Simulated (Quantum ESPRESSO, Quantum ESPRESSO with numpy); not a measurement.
# Calculated records

```xyz
4
Lattice="4.284 0.000 0.000 0.000 4.284 0.000 0.000 0.000 6.058" Properties=species:S:1:pos:R:3 pbc="T T T" subject="Cd2SeS (invented, CuAu-ordered zincblende type): band edges, effective masses and transport" method="DFT PBE, scalar-relativistic, plane waves, GBRV ultrasoft pseudopotentials" program="Quantum ESPRESSO 7.5 and Quantum ESPRESSO with numpy post-processing" settings_of_one_run="cutoff 40 Ry, 6×6×4 k-mesh, fixed occupations, SCF threshold 1.00e-11 Ry" cost="6 runs, 3.3 min in all on 4 MPI ranks of AMD EPYC 9R14 (Zen 4), shared host (the runs of this entry)" notes="The structure was built from a prototype and need not be the compound’s stable phase. At 300 K and 1e18 cm⁻³ the holes give a Lorenz number of 2.14e-8 V²/K², against 1.86e-8 for one parabolic band: non-parabolic or further bands raise it, and so does an edge that the interpolation resolves poorly, so the value is rough. Semilocal functionals usually give gaps that are too small, and light masses that are too light along with them. Spin–orbit coupling is left out, which can shift and split bands of the heavier elements. The structure was built on a prototype and is not known to exist; its stability against other structures was not tested." gap="0.684 eV, direct" valence_band_maximum="Γ" conduction_band_minimum="Γ" electron_masses_m="0.0774, 0.0774, 0.0802" hole_masses_along_100_from_the_top_branch_down_m="3.64, 0.0741, 0.769" hole_masses_along_001_from_the_top_branch_down_m="0.796, 0.796, 0.0836" seebeck_coefficient_at_300_k_p_type_1e19_cm_minus3_x_y_z="389, 389, 383 µV/K"
S     0.000    0.000    0.000
Se    2.142    2.142    3.029
Cd    0.000    2.142    1.442
Cd    2.142    0.000    4.616
```

[Launcher and loader lines and one remark on files are left out of these logs.]

[Logs are printed without paths, hosts, clocks, repeated set-up lines and the standing remarks that a program may print on its own settings, such as how far it seeks lower states.]

[Hosts, paths, dates, database ids (printed as entryN), source tags and the programs' standing remarks are cut or masked in the printed files.]
